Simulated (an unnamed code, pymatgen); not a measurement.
## Mg6CrFe: calculated diffraction lines

Space group Amm2 (no. 38), a = 4.7388 Å, b = 5.9466 Å, c = 10.7412 Å.

```csv
site,atom,x,y,z
2a,Fe,0,1/2,0.3085
2b,Cr,1/2,1/2,0.1899
2b,Mg,1/2,0,0.1696
4e,Mg,1/2,0.2596,0.4198
2a,Mg,0,0,0.3297
4d,Mg,0,0.7428,0.0826
```

The structure is made up (other elements in a known structure type) and was relaxed with DFT (PBEsol) in that symmetry; it need not be stable.

Q: Which lines appear with Co Kα (mean) X-rays, λ = 1.79026 Å between 0° and 55°, and how strong are they (all lines; isotropic B of 0.81 Å² (Fe), 0.57 Å² (Cr) and 0.97 Å² (Mg))?

```
2θ (°)   d (Å)      I  hkl
19.189  5.3706   20.3  002
19.815  5.2025   45.7  011
21.777  4.7388    0.1  100
29.182  3.5533    4.8  102
29.608  3.5033    1.3  111
33.935  3.0673    5.0  013
35.042  2.9733    5.3  020
38.944  2.6853    3.5  004
40.256  2.6012   47.8  022
40.684  2.5750    9.1  113
41.637  2.5186    0.0  120
44.394  2.3694   47.1  200
45.057  2.3363   79.2  104
46.227  2.2803  100.0  122
48.777  2.1678    3.2  202
49.054  2.1563    7.7  211
52.596  2.0204    0.1  015
53.381  1.9928    0.9  024
54.672  1.9493    1.9  031
```

The strongest lines are 122 at 46.23°, 104 at 45.06° and 022 at 40.26°. Calculated with pymatgen: kinematic powder X-ray diffraction, neutral independent atoms without anomalous dispersion, Lorentz-polarisation factor of an unpolarised beam without monochromator.

Intensity goes as |F|² × multiplicity × Lorentz-polarisation factor, with F = Σ f exp(−B s²) × Σ exp 2πi(hx + ky + lz) over the elements, s = sin θ/λ (f in electrons):

| hkl | s (Å⁻¹) | Fe: f·T × phase sum | Cr: f·T × phase sum | Mg: f·T × phase sum | abs F | m | LP | I |
| --- | --- | --- | --- | --- | --- | --- | --- | --- |
| 122 | 0.219 | 18.65 × (-1.48-1.34i) | 17.11 × (1.46-1.37i) | 8.08 × (0.08-10.17i) | 130.7 | 8 | 10.4 | 100.0 |
| 120 | 0.199 | 19.48 × (2.00) | 17.91 × (-2.00) | 8.43 × (-0.01) | 3.0 | 4 | 13.2 | 0.0 |
| 022 | 0.192 | 19.73 × (-1.48-1.34i) | 18.16 × (-1.46+1.37i) | 8.54 × (-6.28-0.06i) | 109.4 | 4 | 14.2 | 47.8 |

For 122, |F| is 78 % of what all atoms in phase would give; for 120 it is 2 %.

Predict the lines for neutrons of λ = 1.5402 Å, 0° to 50° (lines of intensity 1 or more), with no thermal factor.

```csv
2θ (°),d (Å),I,hkl
16.488,5.3706,3.1,002
17.025,5.2025,3.0,011
18.705,4.7388,2.6,100
25.034,3.5533,1.9,102
25.397,3.5033,5.3,111
29.081,3.0673,2.8,013
33.331,2.6853,5.3,004
34.441,2.6012,34.9,022
35.609,2.5186,1.5,120
37.934,2.3694,41.7,200
38.492,2.3363,69.2,104
39.476,2.2803,100.0,122
41.617,2.1678,1.1,202
41.849,2.1563,1.1,211
44.810,2.0204,1.9,015
45.465,1.9928,2.3,024
48.497,1.8751,2.2,213
48.957,1.8586,2.8,115
```

The strongest lines are 122 at 39.48°, 104 at 38.49° and 200 at 37.93°. These are simulated lines (pymatgen; kinematic powder neutron diffraction, constant wavelength, bound coherent scattering lengths of natural elements, Lorentz factor 1/(sin² θ cos θ), nuclear scattering alone).

Scattering powers: Fe Z = 26, b = 9.45 fm, Cr Z = 24, b = 3.635 fm and Mg Z = 12, b = 5.375 fm.

Wall times of the underlying runs (Mg6CrFe), all on 4 threads of Intel Xeon Platinum 8581C at 2.30GHz (Emerald Rapids), shared host:

| program | run | level | atoms | k-mesh | cutoff | wall time |
| --- | --- | --- | --- | --- | --- | --- |
| pymatgen | X-ray powder pattern | – | – | – | – | 0.94 s |
| pymatgen | neutron powder pattern | – | – | – | – | 0.9 s |
| unnamed code | cell relaxation | PBEsol, spin-polarised | 8 | 6×5×5 | 420 eV | 75 s |

[Logs are printed without paths, hosts, clocks, repeated set-up lines and the standing remarks that a program may print on its own settings, such as how far it seeks lower states.]

[A formula made up here can match a known compound.]
